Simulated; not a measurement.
# Sb chain started as a zigzag under tension and compression, part 2 of 4

Wanted: energy, moment and open channels of the Sb chain started as a zigzag from 12 % compression to 30 % stretch.

DFT PBE, plane waves, PAW; relaxation of a chain's period (the session's first sound run).

So far. Step 2 (The relaxed wire): The cell's length comes to 3.975 Å with no moment. That is -15 % against the start, more than a small adjustment.

## 3. At a strained period, period over the relaxed period 0.88, k-mesh 1×1×23

This step: DFT PBE, plane waves, PAW; relaxation at a fixed period.

The period is set to 0.88 times the relaxed one and the atoms relax within it: the two rows can move towards or away from each other, so bond angles take up part of the strain.

The cell differs from the one that the last finished run ended in (c 3.975 → 3.498 Å).

Contents of input.yaml:

```yaml
crystal:
  lattice:
    - [9.0, 0.0, 0.0]
    - [0.0, 7.5, 0.0]
    - [0.0, 0.0, 3.4981516437]
  atoms:
    - { symbol: Sb, position: [0.394772086, 0.5, 0.0], spin: 0.3 }
    - { symbol: Sb, position: [0.605227914, 0.5, 0.5], spin: 0.3 }
magnetization:
  spin_polarized: true
kpoints:
  mp_grid: { grid: [1, 1, 23] }
scf:
  occupations: { method: fermi_dirac, width: 0.05 }
hamiltonian:
  xc: pbe
relax:
  max_steps: 40
```

On the command line:

```bash
> dft run input.yaml --threads 4 --pin off --max-ram 8192MiB --backend cpu --events-out ev --progress --plain --runs-dir out
```

Numbers of over 12 decimals in the logs are rounded to 6 here.

The log of the run:

```text
[...]
Crystal: 2 atoms, lattice volume = 236.125 Å³
Basis set: ecut = 420 eV, 4601 PW (Γ), exchange–correlation on 128×108×48 points (8 copies of the dense FFT grid, shifted against one another)
Bands: 20, of which v1, the nominal top of the filled ones, is band 15 counted from 1 (14 counted from 0)
Symmetry: 8 space group operations
[...]
k-points: 12 of 23
[...]
Starting moments: Σ|m| = 0.6 μB on 2 of 2 sites
[...]
SCF iter  12: F=-12967.346857 eV  HF=-12967.346857 eV  |F-HF|=4.29e-10  |Δ(HF+E_count)|=   8.67e-9  Δρ=7.21e-7 (↑7.21e-7 ↓7.01e-7)  dr2=2.69e-9  dr2_m=6.12e-10  M=0.000 μB ∫|m|=0.000 μB  ethr=4.43e-11  ⟨swp⟩=3.0  Hψ=1049  notcnv=0
[...]
SCF 1 converged in 12 iterations: F = -12967.346857 eV  dr2 = 2.69e-9
[...]
relax step   1: F+E_penalty+E_count = -12967.34685692 eV  Δ(F+E_penalty+E_count) = +0.000e0 eV  max|allowed force component| = 2.279e0 eV/Å  Δτ_max = 0.0000 Å  (12 SCF iters, dr2 threshold 2.50e-6 eV, accepted)
[...]
SCF iter  11: F=-12967.370819 eV  HF=-12967.370819 eV  |F-HF|=5.83e-9  |Δ(HF+E_count)|=   7.17e-6  Δρ=1.60e-6 (↑1.58e-6 ↓1.60e-6)  dr2=2.76e-8  dr2_m=3.88e-9  M=0.001 μB ∫|m|=0.001 μB  ethr=8.64e-11  ⟨swp⟩=1.0  Hψ=1920  notcnv=0
[...]
SCF 2 converged in 11 iterations: F = -12967.370819 eV  dr2 = 2.76e-8
relax step   2: F+E_penalty+E_count = -12967.37081929 eV  Δ(F+E_penalty+E_count) = -2.396e-2 eV  max|allowed force component| = 1.263e0 eV/Å  Δτ_max = 0.1950 Å  (11 SCF iters, dr2 threshold 1.00e-4 eV, accepted)
SCF iter   1: F=—  HF=-12967.527087 eV  |F-HF|=—  |Δ(HF+E_count)|=         —  Δρ=1.98e-3 (↑1.58e-3 ↓1.98e-3)  dr2=2.18e-2  dr2_m=3.87e-3  M=0.001 μB ∫|m|=0.008 μB  β_m=0.30  ethr=8.72e-4  ⟨swp⟩=4.1  Hψ=1482  notcnv=0  defer=1
[...]
SCF iter   5: F=-12967.522216 eV  HF=-12967.522215 eV  |F-HF|=3.22e-7  |Δ(HF+E_count)|=   1.65e-6  Δρ=1.51e-5 (↑1.51e-5 ↓1.22e-5)  dr2=2.51e-6  dr2_m=2.95e-8  M=-0.000 μB ∫|m|=0.000 μB  ethr=7.91e-8  ⟨swp⟩=2.0  Hψ=1523  notcnv=0
[...]
SCF 3 converged in 5 iterations: F = -12967.522216 eV  dr2 = 2.51e-6
relax step   3: F+E_penalty+E_count = -12967.52221561 eV  Δ(F+E_penalty+E_count) = -1.514e-1 eV  max|allowed force component| = 4.787e-1 eV/Å  Δτ_max = 0.0757 Å  (5 SCF iters, dr2 threshold 9.96e-5 eV, accepted)
[...]
relax step   4: F+E_penalty+E_count = -12967.53604553 eV  Δ(F+E_penalty+E_count) = -1.383e-2 eV  max|allowed force component| = 7.567e-2 eV/Å  Δτ_max = 0.0249 Å  (5 SCF iters, dr2 threshold 3.30e-5 eV, accepted)
[...]
relax step   5: F+E_penalty+E_count = -12967.53637189 eV  Δ(F+E_penalty+E_count) = -3.264e-4 eV  max|allowed force component| = 5.881e-3 eV/Å  Δτ_max = 0.0046 Å  (6 SCF iters, dr2 threshold 3.58e-7 eV, accepted)
[...]
SCF iter   2: F=-12967.536372 eV  HF=-12967.536372 eV  |F-HF|=8.73e-11  |Δ(HF+E_count)|=  4.73e-11  Δρ=1.30e-7 (↑1.05e-7 ↓1.30e-7)  dr2=1.29e-10  dr2_m=1.35e-11  M=0.000 μB ∫|m|=0.000 μB  ethr=1.04e-12  ⟨swp⟩=2.0  Hψ=934  notcnv=0
[...]
SCF 6 converged in 2 iterations: F = -12967.536372 eV  dr2 = 1.29e-10
relax step   6: F+E_penalty+E_count = -12967.53637189 eV  Δ(F+E_penalty+E_count) = -7.822e-11 eV  max|allowed force component| = 5.878e-3 eV/Å  Δτ_max = 0.0000 Å  (2 SCF iters, accepted)
SCF converged after 2 iterations
Magnetization: 0.0000 μB (15.0000 up, 15.0000 down)
Absolute magnetization: 0.0000 μB (∫|ρ↑−ρ↓|, with the PAW one-centre terms)
[...]
Per-site moments (μB) at R_I (Å): [(1.2292193097907278e-6, 1.119052), (1.229219309659163e-6, 1.119052)]
Free energy (F): -12967.536372 eV
[...]
Internal energy: -12967.524695 eV  (E = F + TS)
E sigma→0 (E₀):  -12967.530533 eV
Entropy (-TS):   -0.011677 eV (-5.838 meV/atom)
Fermi energy:    -0.289129 eV
[...]
--- Forces (eV/Å), atoms counted from 1 ---
  atom   1  Sb    -0.00587816     0.00000000     0.00000000
  atom   2  Sb     0.00587816     0.00000000     0.00000000
  max |Σ_I F_I| component: 8.67e-19 eV/Å
--- Relaxed structure (6 steps of the walk, 6 accepted, 0 SCFs on fresh bases) ---
  F+E_penalty+E_count = -12967.53637189 eV   max|allowed force component| = 5.878e-3 eV/Å
  atoms:
    - { symbol: Sb, position: [0.384793, 0.5, 0.0] }
    - { symbol: Sb, position: [0.615207, 0.5, 0.5] }
```

Wall time 10 s (4 threads of Arm Neoverse V2, shared host); peak memory 0.53 GiB.

Relaxation path:

| step | energy less that of the first step (eV) | largest force component (eV/Å) |
| --- | --- | --- |
| 1 | 0.0000 | 2.2793 |
| 2 | -0.0240 | 1.2625 |
| 3 | -0.1754 | 0.4787 |
| 4 | -0.1892 | 0.0757 |
| 5 | -0.1895 | 0.0059 |
| 6 | -0.1895 | 0.0059 |

The run keeps the 8 symmetry operations that it works with, so distortions that break them were not tested.

The atoms that moved most (Å):

```
atom      dx     dy     dz  length
 Sb1  -0.090  0.000  0.000   0.090
 Sb2   0.090  0.000  0.000   0.090
```

Final coordinates:

```cif
data_structure
_symmetry_space_group_name_H-M 'P 1'
_symmetry_Int_Tables_number 1
_cell_length_a 9.0000
_cell_length_b 7.5000
_cell_length_c 3.4982
_cell_angle_alpha 90.000
_cell_angle_beta 90.000
_cell_angle_gamma 90.000
_cell_volume 236.13
loop_
_atom_site_label
_atom_site_type_symbol
_atom_site_fract_x
_atom_site_fract_y
_atom_site_fract_z
_atom_site_occupancy
Sb1 Sb 0.38479 0.50000 0.00000 1
Sb2 Sb 0.61521 0.50000 0.50000 1
```

Numbers from this step:

- energy at zero smearing: -12967.5305 eV

The relaxation ends 95 meV an atom lower, with a largest force component of 0.0059 eV/Å. No moment survives the cycle: this start ends non-magnetic.

## 4. The chain at a fixed length, period over the relaxed period 0.88, k-mesh 1×1×23

This step: DFT PBE, plane waves, PAW; channels and complex bands of a perfect chain.

The period is set to 0.88 times the relaxed one: the two rows can move towards or away from each other, so bond angles take up part of the strain.

input.yaml, the sections that differ from step 3:

```yaml
crystal:
  lattice:
    - [9.0, 0.0, 0.0]
    - [0.0, 7.5, 0.0]
    - [0.0, 0.0, 3.4981516437]
  atoms:
    - { symbol: Sb, position: [0.3847934082, 0.5, 0.0], spin: 0.3 }
    - { symbol: Sb, position: [0.6152065918, 0.5, 0.5], spin: 0.3 }
output:
  transmission:
    e_range: [-2, 2]
    de: 0.035
    kmesh: [1, 1]
    reduced_basis: true
    leads: [[0, 0]]
  stress: true
# magnetization, kpoints, scf, hamiltonian: as in step 3
# relax: removed
```

The log of the run:

```text
[...]
Crystal: 2 atoms, lattice volume = 236.125 Å³
Basis set: ecut = 420 eV, 4601 PW (Γ)
Bands: 20, of which v1, the nominal top of the filled ones, is band 15 counted from 1 (14 counted from 0)
Symmetry: 8 space group operations
[...]
k-points: 12 of 23
[...]
Starting moments: Σ|m| = 0.6 μB on 2 of 2 sites
[...]
SCF iter  14: F=-12967.536380 eV  HF=-12967.536380 eV  |F-HF|=3.64e-12  |Δ(HF+E_count)|=  1.33e-10  Δρ=4.43e-8 (↑3.60e-8 ↓4.43e-8)  dr2=8.91e-12  dr2_m=1.35e-12  M=0.000 μB ∫|m|=0.000 μB  ethr=1.00e-12  ⟨swp⟩=3.5  Hψ=1145  notcnv=0
SCF 1 converged in 14 iterations: F = -12967.536380 eV  dr2 = 8.91e-12
[...]
transmission: 10 of 60 steps passed
transmission: 15 of 60 steps passed
[...]
transmission: 60 of 60 steps passed
SCF converged after 14 iterations
Magnetization: 0.0000 μB (15.0000 up, 15.0000 down)
Absolute magnetization: 0.0000 μB (∫|ρ↑−ρ↓|, with the PAW one-centre terms)
[...]
Per-site moments (μB) at R_I (Å): [(4.7453665660366207e-7, 1.119052), (4.7453665660819465e-7, 1.119052)]
Free energy (F): -12967.536380 eV
[...]
Internal energy: -12967.524703 eV  (E = F + TS)
E sigma→0 (E₀):  -12967.530542 eV
Entropy (-TS):   -0.011677 eV (-5.838 meV/atom)
Fermi energy:    -0.289154 eV
[...]
--- Stress (GPa, compression-positive) ---
       -0.192243       0.000000       0.000000
        0.000000       0.253232       0.000000
        0.000000       0.000000       2.717588
  P = ⅓ Tr σ = 0.9262 GPa (9.262 kbar)
--- Band table (eV; the first three rows and the last of 24) ---
  k-point 0 ↑: bands = [... 11 lower, -7.9490, -3.2103, -2.6403, -0.0814, 0.0336, 2.3578, 2.7227, 3.5500, ... 1 higher]
  k-point 1 ↑: bands = [... 11 lower, -7.9362, -3.1881, -2.6234, -0.2330, -0.0690, 2.3781, 2.8844, 3.5406, ... 1 higher]
  k-point 2 ↑: bands = [... 11 lower, -7.8993, -3.1216, -2.5741, -0.8484, -0.0330, 2.4351, 3.1796, 3.3570, ... 1 higher]
  k-point 11 ↓: bands = [... 11 lower, -9.0273, -3.9526, -3.6122, -0.8526, -0.5220, 1.2076, 1.6400, 4.9270, ... 1 higher]
--- Transmission ---
  basis      : 595 plane waves across, 5 finite elements along
  points     : 1, standing for a mesh of 1 x 1
  filling    : by the input's occupations and mesh, since the crystals that have channels conduct as metals do. If one of these is a semiconductor, that mesh has misplaced its level
  energies   : 115 from -2.000000 to 1.990000 eV about the Fermi level, 0.035000 eV apart; the leads are filled to 0.000000 eV, and channels, transmission and decay are at -0.005000 eV
  crystal 0  : Sb2, at the sites [0, 0], period 3.4982 Å: whole cells are its period
    offset         : up to 0.0000 Å between an atom of the period and one for which it stands
    filled         : 32.2 meV over the level at which it is neutral
    channels       : 2.000000e0 up, 2.000000e0 down
    conductance    : 2.2961e14 S/m² at 300 K; may be off by some 0.0 % by where its bands' edges are placed, 0.0 % from the distance to neutral
```

Wall time 55 s (4 threads); peak memory 0.69 GiB; 3.2 min of CPU time.

This step gave:

| Property | Result |
| --- | --- |
| channels at the energy nearest the Fermi level, spin up | 2 |
| channels at the energy nearest the Fermi level, spin down | 2 |
| conductance of the lead as this run defines it | 2.000 G₀ |
| band gap | 0 eV |

The open channels of the lead by energy, zero at the Fermi level:

```csv
energy (eV),spin up,spin down
-2.000,4,4
-1.895,2,2
-1.790,2,2
-1.685,2,2
-1.615,2,2
-1.510,2,2
-1.405,2,2
-1.300,2,2
-1.195,2,2
-1.090,2,2
-0.985,2,2
-0.915,2,2
-0.810,2,2
-0.705,2,2
-0.600,2,2
-0.495,2,2
-0.390,2,2
-0.285,2,2
-0.215,2,2
-0.110,2,2
-0.005,2,2
0.100,2,2
0.205,2,2
0.310,3,3
0.415,2,2
0.485,2,2
0.590,0,0
0.695,0,0
0.800,2,2
0.905,2,2
1.010,2,2
1.115,2,2
1.185,2,2
1.290,2,2
1.395,2,2
1.500,2,2
1.605,2,2
1.710,2,2
1.815,2,2
1.885,2,2
```

At the computed energy nearest the Fermi level there are 2 spin-up and 2 spin-down channels, and the thermal average gives 2.00 G₀.

## 5. At a strained period, period over the relaxed period 0.92, k-mesh 1×1×22

This step: DFT PBE, plane waves, PAW; relaxation at a fixed period.

The period is set to 0.92 times the relaxed one and the atoms relax within it: the two rows can move towards or away from each other, so bond angles take up part of the strain.

The cell differs from the one that the last finished run ended in (c 3.498 → 3.657 Å).

input.yaml, the sections that differ from step 4:

```yaml
crystal:
  lattice:
    - [9.0, 0.0, 0.0]
    - [0.0, 7.5, 0.0]
    - [0.0, 0.0, 3.6571585366]
  atoms:
    - { symbol: Sb, position: [0.394772086, 0.5, 0.0], spin: 0.3 }
    - { symbol: Sb, position: [0.605227914, 0.5, 0.5], spin: 0.3 }
kpoints:
  mp_grid: { grid: [1, 1, 22] }
relax:
  max_steps: 40
# magnetization, scf, hamiltonian: as in step 4
# output: removed
```

The log of the run:

```text
[...]
Crystal: 2 atoms, lattice volume = 246.858 Å³
Basis set: ecut = 420 eV, 4827 PW (Γ), exchange–correlation on 128×108×50 points (8 copies of the dense FFT grid, shifted against one another)
Bands: 20, of which v1, the nominal top of the filled ones, is band 15 counted from 1 (14 counted from 0)
Symmetry: 8 space group operations
[...]
k-points: 12 of 22
[...]
--- Forces (eV/Å), atoms counted from 1 ---
  atom   1  Sb    -0.00123178     0.00000000     0.00000000
  atom   2  Sb     0.00123178     0.00000000     0.00000000
  max |Σ_I F_I| component: 4.34e-19 eV/Å
--- Relaxed structure (5 steps of the walk, 4 accepted, 0 SCFs on fresh bases) ---
  F+E_penalty+E_count = -12967.70252238 eV   max|allowed force component| = 1.232e-3 eV/Å
  atoms:
    - { symbol: Sb, position: [0.389016, 0.5, 0.0] }
    - { symbol: Sb, position: [0.610984, 0.5, 0.5] }
[key lines of the parts left out:]
SCF converged after 5 iterations
Magnetization: 0.0000 μB (15.0000 up, 15.0000 down)
Free energy (F): -12967.702522 eV
Fermi energy:    -0.903981 eV
```

It took 9.4 s on 4 threads; peak memory 0.54 GiB; 34 s of CPU time.

Step by step:

```
step  energy less that of the first step (eV)  largest force component (eV/Å)
   1                                   0.0000                          1.2169
   2                                   0.1098                          1.5645
   3                                  -0.0556                          0.3284
   4                                  -0.0607                          0.0385
   5                                  -0.0608                          0.0012
```

Relaxation step 2 was tried and not accepted.

Forces are held to the 8 operations that the run works with; a distortion that breaks them can't arise in this run.

The atoms that moved most (Å):

```csv
atom,dx,dy,dz,length
Sb1,-0.052,0.000,0.000,0.052
Sb2,0.052,0.000,0.000,0.052
```

The relaxed structure:

```xyz
2
Lattice="9.0000 0.0000 0.0000 0.0000 7.5000 0.0000 0.0000 0.0000 3.6572" Properties=species:S:1:pos:R:3
Sb    3.5011    3.7500    0.0000
Sb    5.4989    3.7500    1.8286
```

The relaxation ends 30 meV an atom lower, with a largest force component of 0.0012 eV/Å. The starting moments have collapsed: the run ends non-magnetic.

## 6. At a set period, period over the relaxed period 0.92, k-mesh 1×1×22

This step: DFT PBE, plane waves, PAW; channels and complex bands of a perfect chain.

The period is set to 0.92 times the relaxed one: the two rows can move towards or away from each other, so bond angles take up part of the strain.

input.yaml, the sections that differ from step 5:

```yaml
crystal:
  lattice:
    - [9.0, 0.0, 0.0]
    - [0.0, 7.5, 0.0]
    - [0.0, 0.0, 3.6571585366]
  atoms:
    - { symbol: Sb, position: [0.3890159524, 0.5, 0.0], spin: 0.3 }
    - { symbol: Sb, position: [0.6109840476, 0.5, 0.5], spin: 0.3 }
output:
  transmission:
    e_range: [-2, 2]
    de: 0.035
    kmesh: [1, 1]
    reduced_basis: true
    leads: [[0, 0]]
  stress: true
# magnetization, kpoints, scf, hamiltonian: as in step 5
# relax: removed
```

The log of the run:

```text
[...]
Crystal: 2 atoms, lattice volume = 246.858 Å³
Basis set: ecut = 420 eV, 4827 PW (Γ)
Bands: 20, of which v1, the nominal top of the filled ones, is band 15 counted from 1 (14 counted from 0)
Symmetry: 8 space group operations
[...]
k-points: 12 of 22
[...]
Starting moments: Σ|m| = 0.6 μB on 2 of 2 sites
[...]
--- Transmission ---
  basis      : 595 plane waves across, 5 finite elements along
  points     : 1, standing for a mesh of 1 x 1
[...]
crystal 0  : Sb2, at the sites [0, 0], period 3.6572 Å: whole cells are its period
[...]
filled         : 13.4 meV under the level at which it is neutral
    channels       : 2.000000e0 up, 2.000000e0 down
[...]
[key lines of the parts left out:]
SCF converged after 13 iterations
Magnetization: 0.0000 μB (15.0000 up, 15.0000 down)
Free energy (F): -12967.702538 eV
Fermi energy:    -0.903975 eV
P = ⅓ Tr σ = 0.7206 GPa (7.206 kbar)
```

Run time: 51 s. Hardware: 4 threads; peak memory 0.68 GiB.

At the computed energy nearest the Fermi level there are 2 spin-up and 2 spin-down channels, and the thermal average gives 1.87 G₀.

Between step 4 and this run (period over the relaxed period 0.92 and k-mesh 1×1×22) the value for the conductance of the lead as this run defines it moves from 2.00 G₀ to 1.87 G₀ (-6 %).

## 7. At a strained period, period over the relaxed period 0.96, k-mesh 1×1×21

This step: DFT PBE, plane waves, PAW; relaxation at a fixed period.

The period is set to 0.96 times the relaxed one and the atoms relax within it: the two rows can move towards or away from each other, so bond angles take up part of the strain.

The cell differs from the one that the last finished run ended in (c 3.657 → 3.816 Å).

input.yaml, the sections that differ from step 6:

```yaml
crystal:
  lattice:
    - [9.0, 0.0, 0.0]
    - [0.0, 7.5, 0.0]
    - [0.0, 0.0, 3.8161654295]
  atoms:
    - { symbol: Sb, position: [0.394772086, 0.5, 0.0], spin: 0.3 }
    - { symbol: Sb, position: [0.605227914, 0.5, 0.5], spin: 0.3 }
kpoints:
  mp_grid: { grid: [1, 1, 21] }
relax:
  max_steps: 40
# magnetization, scf, hamiltonian: as in step 6
# output: removed
```

The log of the run:

```text
[...]
Crystal: 2 atoms, lattice volume = 257.591 Å³
Basis set: ecut = 420 eV, 5063 PW (Γ), exchange–correlation on 128×108×54 points (8 copies of the dense FFT grid, shifted against one another)
Bands: 20, of which v1, the nominal top of the filled ones, is band 15 counted from 1 (14 counted from 0)
Symmetry: 8 space group operations
[...]
k-points: 11 of 21
[...]
--- Forces (eV/Å), atoms counted from 1 ---
  atom   1  Sb     0.00011488     0.00000000     0.00000000
  atom   2  Sb    -0.00011488    -0.00000000     0.00000000
  max |Σ_I F_I| component: 1.36e-20 eV/Å
--- Relaxed structure (5 steps of the walk, 4 accepted, 0 SCFs on fresh bases) ---
  F+E_penalty+E_count = -12967.81913301 eV   max|allowed force component| = 1.149e-4 eV/Å
  atoms:
    - { symbol: Sb, position: [0.392322, 0.500000, 0.0] }
    - { symbol: Sb, position: [0.607678, 0.500000, 0.5] }
[key lines of the parts left out:]
SCF converged after 5 iterations
Magnetization: -0.0000 μB (15.0000 up, 15.0000 down)
Free energy (F): -12967.819133 eV
Fermi energy:    -1.272745 eV
```

Elapsed: 8.4 s, on 4 threads; peak memory 0.54 GiB; 31 s of CPU time.

Relaxation path:

```
step  energy less that of the first step (eV)  largest force component (eV/Å)
   1                                   0.0000                          0.5147
   2                                   0.0281                          0.8786
   3                                  -0.0110                          0.0616
   4                                  -0.0112                          0.0163
   5                                  -0.0112                          0.0001
```

Relaxation step 2 was tried and not accepted.

Forces are held to the 8 operations that the run works with; a distortion that breaks them can't arise in this run.

The atoms that moved most (Å):

| atom | dx | dy | dz | length |
| --- | --- | --- | --- | --- |
| Sb1 | -0.022 | 0.000 | 0.000 | 0.022 |
| Sb2 | 0.022 | 0.000 | 0.000 | 0.022 |

Final coordinates:

```xyz
2
Lattice="9.0000 0.0000 0.0000 0.0000 7.5000 0.0000 0.0000 0.0000 3.8162" Properties=species:S:1:pos:R:3
Sb    3.5309    3.7500    0.0000
Sb    5.4691    3.7500    1.9081
```

The relaxation ends 5.6 meV an atom lower, with a largest force component of 1.2e-4 eV/Å. No moment survives the cycle: this start ends non-magnetic.

(Continued in part 3 of 4.)

[Logs are printed without paths, hosts, clocks, repeated set-up lines and the standing remarks that a program may print on its own settings, such as how far it seeks lower states.]

[Hosts, paths, dates, database ids (printed as entryN), source tags and the programs' standing remarks are cut or masked in the printed files.]
